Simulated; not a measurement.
# ZrSe2 (2H monolayer): G0W0 under other settings

Aim: change settings of a G0W0 run on ZrSe2 (2H monolayer) and see what moves.

Calculated with an electronic-structure code; G0W0 on PBE, plane waves, PAW; PAW set soft_1.

### 1. Set-up

The cell holds 3 atoms: 1 Zr and 2 Se. Cell: a = 3.706 Å, b = 3.706 Å, c = 29.900 Å, α = 90.0°, β = 90.0°, γ = 120.0°. Vacuum lies along c.

The structure was relaxed with PBE. The runs that relaxed it are not among those shown. The Coulomb interaction is cut off across the vacuum.

### 2. The base run: 6×6×1 mesh, 320 empty bands, screening to 54 eV, PAW set soft_1 files

G0W0 replaces the xc potential by the self-energy, built once from these orbitals. Only a window of levels is corrected, while the sums run over the empty bands that the input names. This step takes PAW set soft_1 files.

input.yaml

```yaml
crystal:
  lattice:
    - [3.706453634, 0.0, 0.0]
    - [-1.853226817, 3.209883005, 0.0]
    - [0.0, 0.0, 29.9]
  atoms:
    - { symbol: Zr, position: [0.3333333333, 0.6666666667, 0.5] }
    - { symbol: Se, position: [0.6666666667, 0.3333333333, 0.5564375631] }
    - { symbol: Se, position: [0.6666666667, 0.3333333333, 0.4435624369] }
  periodic: [true, true, false]
kpoints:
  mp_grid: { grid: [6, 6, 1] }
hamiltonian:
  xc: pbe
  pseudopotentials: { kind: paw, paw: { folder: soft_1 } }
scf:
  occupations: { method: fixed }
gw:
  n_empty_bands: 320
  ecut_chi: 54.0
  qp_bands: [v2, c2]
  qp_kpoints: band_edges
  screening: { model: contour_deformation }
```

Command:

```console
$ dft run input.yaml --threads 4 --pin off --max-ram 17510MiB --backend cpu --events-out ev --progress --plain --runs-dir out
```

Numbers of over 12 decimals in the logs are rounded to 6 here.

Output:

```text
Engine: dft, aarch64-unknown-linux-gnu
Pseudopotentials: kind: paw
Pseudopotential: Zr, paw, valence charge 12, recommended cutoff 420 eV (normal), soft_1/Zr.paw
Pseudopotential: Se, paw, valence charge 16, recommended cutoff 420 eV (normal), soft_1/Se.paw
Functional definition: PBE
  parameter kappa = 0.804
  parameter beta = 0.066725
  exchange = pbe_x(kappa = kappa, mu = beta*pi^2/3)
  correlation = pbe_c(beta = beta)
Crystal: 3 atoms, lattice volume = 355.729 Å³
Basis set: ecut = 420 eV, 6999 PW (Γ)
Bands: 27, of which v1, the nominal top of the filled ones, is band 22 counted from 1 (21 counted from 0)
Symmetry: 12 space group operations
Space group: P-6m2 (ITA 187), of the structure as read, at distance tolerance 7.1e-5 Å
k-points: 7 of 36 (time reversal used)
Non-local potential: Zr, projectors of the file, l = 0: 3, l = 1: 2, l = 2: 2, l = 3: 1
Non-local potential: Se, projectors of the file, l = 0: 2, l = 1: 2, l = 2: 3, l = 3: 1
PAW form: soft (Blöchl's): semilocal exchange-correlation on the pseudo side does not see the compensation charge
PAW one-centre angular grid: Zr, 590 points (default); XC on 64 Gauss nodes
PAW one-centre angular grid: Se, 590 points (default); XC on 64 Gauss nodes
Initial density: superposition of atomic densities (neutral atoms: chi_scale 0, normalization atom)
Initial wavefunctions: pseudopotential atomic-orbital guess
Functional: x = pbe(κ = 0.804, μ = 0.219515), c = pbe(β = 0.066725)
SCF iter   1: F=—  HF=-15126.157379 eV  |F-HF|=—  |Δ(HF+E_count)|=         —  Δρ=1.79e-2  dr2=1.84e0  ethr=3.10e-3  ⟨swp⟩=6.7  Hψ=811  notcnv=0  defer=17
preconditioner: auto → Resta (q_TF=auto, 1.926 Å⁻¹)  ε∞=1.9  [insulator: Δε(μ)=1.318 eV  Ē_g=8.161 eV  n_scr=18 (ndim 8)  ℏωp=7.9 eV  f_vac=0.757  ε∞_Penn≈1.9  vacuum switching on, ρ_ref=4.8e-3 e/Å³]
SCF iter   2: F=—  HF=-15125.765986 eV  |F-HF|=—  |Δ(HF+E_count)|=   3.91e-1  Δρ=9.06e-3  dr2=6.24e-1  ethr=3.10e-3  ⟨swp⟩=3.9  Hψ=416  notcnv=0  defer=18
SCF iter   3: F=—  HF=-15125.706965 eV  |F-HF|=—  |Δ(HF+E_count)|=   5.90e-2  Δρ=5.69e-3  dr2=2.35e-1  ethr=1.42e-3  ⟨swp⟩=3.6  Hψ=329  notcnv=0  defer=17
SCF iter   4: F=—  HF=-15125.673783 eV  |F-HF|=—  |Δ(HF+E_count)|=   3.32e-2  Δρ=1.93e-3  dr2=1.05e-2  ethr=5.35e-4  ⟨swp⟩=3.0  Hψ=322  notcnv=0  defer=18
SCF iter   5: F=—  HF=-15125.674987 eV  |F-HF|=—  |Δ(HF+E_count)|=   1.20e-3  Δρ=3.65e-4  dr2=3.38e-4  ethr=2.38e-5  ⟨swp⟩=3.3  Hψ=361  notcnv=0  defer=20
SCF iter   6: F=—  HF=-15125.675129 eV  |F-HF|=—  |Δ(HF+E_count)|=   1.42e-4  Δρ=1.12e-4  dr2=3.18e-5  ethr=7.69e-7  ⟨swp⟩=3.1  Hψ=400  notcnv=0  defer=20
SCF iter   7: F=—  HF=-15125.675146 eV  |F-HF|=—  |Δ(HF+E_count)|=   1.73e-5  Δρ=1.74e-5  dr2=1.43e-6  ethr=7.22e-8  ⟨swp⟩=3.3  Hψ=323  notcnv=0  defer=20
[...]
Harris-Foulkes:  -15125.675146 eV  (|F-HF|=9.81e-9)
Internal energy: -15125.675146 eV  (E = F + TS)
E sigma→0 (E₀):  -15125.675146 eV
Fermi energy:    -6.379418 eV
--- Per-component energies (eV) ---
  E_band       = -1527.631000
  E_kinetic    = 536.747449
  E_local      = -90393.303724  (includes V_loc(G=0)·N_el)
  E_nonlocal   = -635.446836
  E_hartree    = 44899.281527
  E_xc         = -325.373043
  E_vxc        = -364.041815  (∫ρ·V_xc dr)
  E_paw        = -7223.626994  (= ΣΔE_a)
  E_vpaw       = -470.174104  (= ΣTr[D̂ρ^β])
  E_aug_tail   = -0.000765  (compensation charges beyond the density's cutoff)
  E_ewald      = 38016.047242
  E_smearing   = -0.000000  (= −TS)
  E_closure    = -0.000000  (closes the sum)
  Σ components = -15125.675146   (vs F -15125.675146, Δ=0.00e0)
--- Band table (eV; the first three rows and the last of 7) ---
  k-point 0: bands = [... 18 lower, -7.4938, -6.6790, -6.6003, -6.6003, -4.2903, -2.7575, -2.7575, -2.6267, ... 1 higher]
  k-point 1: bands = [... 18 lower, -7.5617, -7.2823, -7.0136, -6.3892, -4.7492, -2.8733, -2.8367, -2.8148, ... 1 higher]
  k-point 2: bands = [... 18 lower, -8.6397, -7.6268, -6.8843, -6.6372, -5.4702, -2.9096, -2.6155, -2.2528, ... 1 higher]
  k-point 6: bands = [... 18 lower, -8.7587, -8.5635, -7.7989, -6.9168, -4.8085, -3.5147, -1.8066, -1.7622, ... 1 higher]
--- G₀W₀: contour deformation, 7 samples at zero and on the imaginary axis and 2 off it, 36 q-points, 320 empty bands' worth ---
  eigenvalues of the whole cell's RPA ε∞ on this k-mesh (on a slab, of 1 + 4πα/V) = 1.1785, 3.3154, 3.3154; static W/v taken at q = 0 is 0.504755
  bands read: the sum over 342 bands ends inside a degenerate multiplet in 1 slot, whose members it reads at an even weight; the widest, k=0: bands 342 to 343 (counted from 1) at 1/2 each
  gw.qp_kpoints: band_edges: 7 of 7 stored k-points solved, in 1 pass; an edge of the gap read off the rows below is read off those points alone
  `?` marks the rows in doubt; gw_qp.tsv's column doubts and the gw_qp event give each row's grounds
    ik  band        ε_KS         Σx   Σc(E_QP)       V_xc       Z   E_QP_lin       E_QP  E_QP is
     0    21     -6.6003   -17.6389     1.5334   -15.8839  0.6985    -6.8248    -6.8218  root
     0    22     -6.6003   -17.6389     1.5334   -15.8839  0.6985    -6.8248    -6.8218  root
     0    23     -4.2903    -9.5378    -4.7776   -14.9805  0.6749    -3.5726    -3.6251  root
     0    24     -2.7575   -11.7728    -3.9507   -16.5323  0.7043    -1.8790    -1.9487  root
     1    21     -7.0136   -17.5632     1.7437   -15.5674  0.6873    -7.2704    -7.2657  root
     1    22     -6.3892   -16.7815     1.9790   -14.3669  0.6999    -6.8385    -6.8248  root
     1    23     -4.7492    -9.8217    -4.5448   -15.0466  0.6858    -4.0203    -4.0690  root
     1    24     -2.8733   -11.0481    -4.0480   -15.9108  0.7136    -1.9908    -2.0586  root
[...]
3    24     -2.7818   -11.2413    -5.6823   -17.8060  0.6917    -1.7750    -1.8993  root ?
[...]
6    21     -7.7989   -16.9329     2.5897   -13.8987  0.6473    -8.2513    -8.2434  root
     6    22     -6.9168   -17.6493     2.1548   -15.1524  0.6778    -7.2683    -7.2590  root
     6    23     -4.8085    -9.9179    -4.5541   -15.1664  0.6875    -4.0628    -4.1141  root
     6    24     -3.5147    -9.7618    -5.5865   -16.1621  0.7532    -2.6404    -2.7009  root
[key lines of the parts left out:]
SCF converged after 8 iterations
Free energy (F): -15125.675146 eV
```

Elapsed: 2 min, on 4 threads of Arm Neoverse V2, shared host; peak memory 3.1 GiB.

The column dr2 measures how far the density is from self-consistency, as an energy; F and HF (Harris–Foulkes) agree once it is small.

This step gave:

```yaml
bands_summed: 342
plane_waves_in_the_screening_matrix: 311
q_points_in_the_mesh: 36
g0w0_gap_on_the_mesh: 1.854 eV
k_of_the_valence_top: 0.1667, 0.1667, 0
k_of_the_conduction_bottom: 0, -0.5, 0
starting_gap_on_the_mesh: 0.9092 eV
z_at_the_valence_top: 0.6979
z_at_the_conduction_bottom: 0.7079
least_direct_g0w0_gap_on_the_computed_points: 2.146 eV
```

The gap on the mesh goes from 0.91 eV to 1.85 eV, a correction of +0.94 eV. Between the two edge states, bare exchange in place of the xc potential would open the gap by 6.68 eV, and correlation takes back 5.75 eV.

### 3. Variant: frequency model

Changes to input.yaml since step 2:

```diff
@@ -22,2 +22,2 @@
   qp_kpoints: band_edges
-  screening: { model: contour_deformation }
+  screening: { model: godby_needs }
```

Output:

```text
[...]
Crystal: 3 atoms, lattice volume = 355.729 Å³
Basis set: ecut = 420 eV, 6999 PW (Γ)
Bands: 27, of which v1, the nominal top of the filled ones, is band 22 counted from 1 (21 counted from 0)
Symmetry: 12 space group operations
[...]
k-points: 7 of 36 (time reversal used)
[...]
SCF iter   1: F=—  HF=-15126.157379 eV  |F-HF|=—  |Δ(HF+E_count)|=         —  Δρ=1.79e-2  dr2=1.84e0  ethr=3.10e-3  ⟨swp⟩=6.7  Hψ=811  notcnv=0  defer=17
[...]
SCF iter   8: F=-15125.675146 eV  HF=-15125.675146 eV  |F-HF|=9.81e-9  |Δ(HF+E_count)|=   9.54e-8  Δρ=4.80e-6  dr2=7.70e-8  ethr=2.27e-10  ⟨swp⟩=13.6  Hψ=1218  notcnv=0
SCF 1 converged in 8 iterations: F = -15125.675146 eV  dr2 = 7.70e-8
[...]
NSCF: frozen V_eff on 7 k-points
G₀W₀ screening: q 1/7
[... further progress lines ...]
SCF converged after 8 iterations
Free energy (F): -15125.675146 eV
[...]
Internal energy: -15125.675146 eV  (E = F + TS)
E sigma→0 (E₀):  -15125.675146 eV
Fermi energy:    -6.379418 eV
[...]
--- Band table (eV; the first three rows and the last of 7) ---
  k-point 0: bands = [... 18 lower, -7.4938, -6.6790, -6.6003, -6.6003, -4.2903, -2.7575, -2.7575, -2.6267, ... 1 higher]
  k-point 1: bands = [... 18 lower, -7.5617, -7.2823, -7.0136, -6.3892, -4.7492, -2.8733, -2.8367, -2.8148, ... 1 higher]
  k-point 2: bands = [... 18 lower, -8.6397, -7.6268, -6.8843, -6.6372, -5.4702, -2.9096, -2.6155, -2.2528, ... 1 higher]
  k-point 6: bands = [... 18 lower, -8.7587, -8.5635, -7.7989, -6.9168, -4.8085, -3.5147, -1.8066, -1.7622, ... 1 higher]
--- G₀W₀: ω_p = 31.1524 eV, 36 q-points, 320 empty bands' worth ---
[...]
GN-PPA: 1392752/3713833 pairs with Re ω̃² < 0 across q-mesh
[...]
0    21     -6.6003   -17.6389     1.4833   -15.8839  0.7750    -6.8726    -6.8720  root
     0    22     -6.6003   -17.6389     1.4833   -15.8839  0.7750    -6.8726    -6.8720  root
     0    23     -4.2903    -9.5378    -4.6482   -14.9805  0.7775    -3.4904    -3.4957  root
     0    24     -2.7575   -11.7728    -3.8236   -16.5323  0.7820    -1.8136    -1.8216  root
     1    21     -7.0136   -17.5632     1.6673   -15.5674  0.7724    -7.3432    -7.3422  root
     1    22     -6.3892   -16.7815     1.9112   -14.3669  0.7771    -6.8949    -6.8926  root
     1    23     -4.7492    -9.8217    -4.4525   -15.0466  0.7770    -3.9713    -3.9768  root
     1    24     -2.8733   -11.0481    -3.9464   -15.9108  0.7871    -1.9491    -1.9570  root
[...]
6    21     -7.7989   -16.9329     2.4256   -13.8987  0.7676    -8.4117    -8.4075  root
     6    22     -6.9168   -17.6493     2.0634   -15.1524  0.7681    -7.3523    -7.3503  root
     6    23     -4.8085    -9.9179    -4.4604   -15.1664  0.7781    -4.0148    -4.0204  root
     6    24     -3.5147    -9.7618    -5.4847   -16.1621  0.7769    -2.5842    -2.5991  root
```

It took 2 min on 4 threads; peak memory 3.2 GiB.

The G0W0 gap on the mesh is 1.910 eV.

Against the base:

```tsv
setting	base	variant
frequency model	contour deformation	plasmon pole
```

```tsv
quantity	variant	base
starting gap on the mesh	0.909	0.909
G0W0 gap on the mesh	1.910	1.854
least direct G0W0 gap on the computed points	2.201	2.146
Z at the valence top	0.775	0.698
Z at the conduction bottom	0.784	0.708
```

### 4. Outcome

| Property | Result |
| --- | --- |
| base | 1.85 eV, 2 min |
| frequency model | 1.91 eV, 2 min |

Frequency model: the gap moves by +0.06 eV. All runs here use a coarse mesh and modest cutoffs; they test settings and are not final values. The mesh in the plane is coarse for a sheet; gap and any exciton binding can still move on denser ones. The many-body steps are scalar-relativistic: spin-orbit coupling is not in them.

[Paths, hosts, dates, memory and timing lines, banners, echoed tables and standing remarks are left out of the program output.]

[Logs are printed without paths, hosts, clocks, repeated set-up lines and the standing remarks that a program may print on its own settings, such as how far it seeks lower states.]

[Runs of the session that timed out or met a known fault of the program may be left out.]

[Cells called generated may have been cut or substituted from an entry of the Crystallography Open Database or the Materials Project.]

[Hosts, paths, dates, database ids (printed as entryN), source tags and the programs' standing remarks are cut or masked in the printed files.]
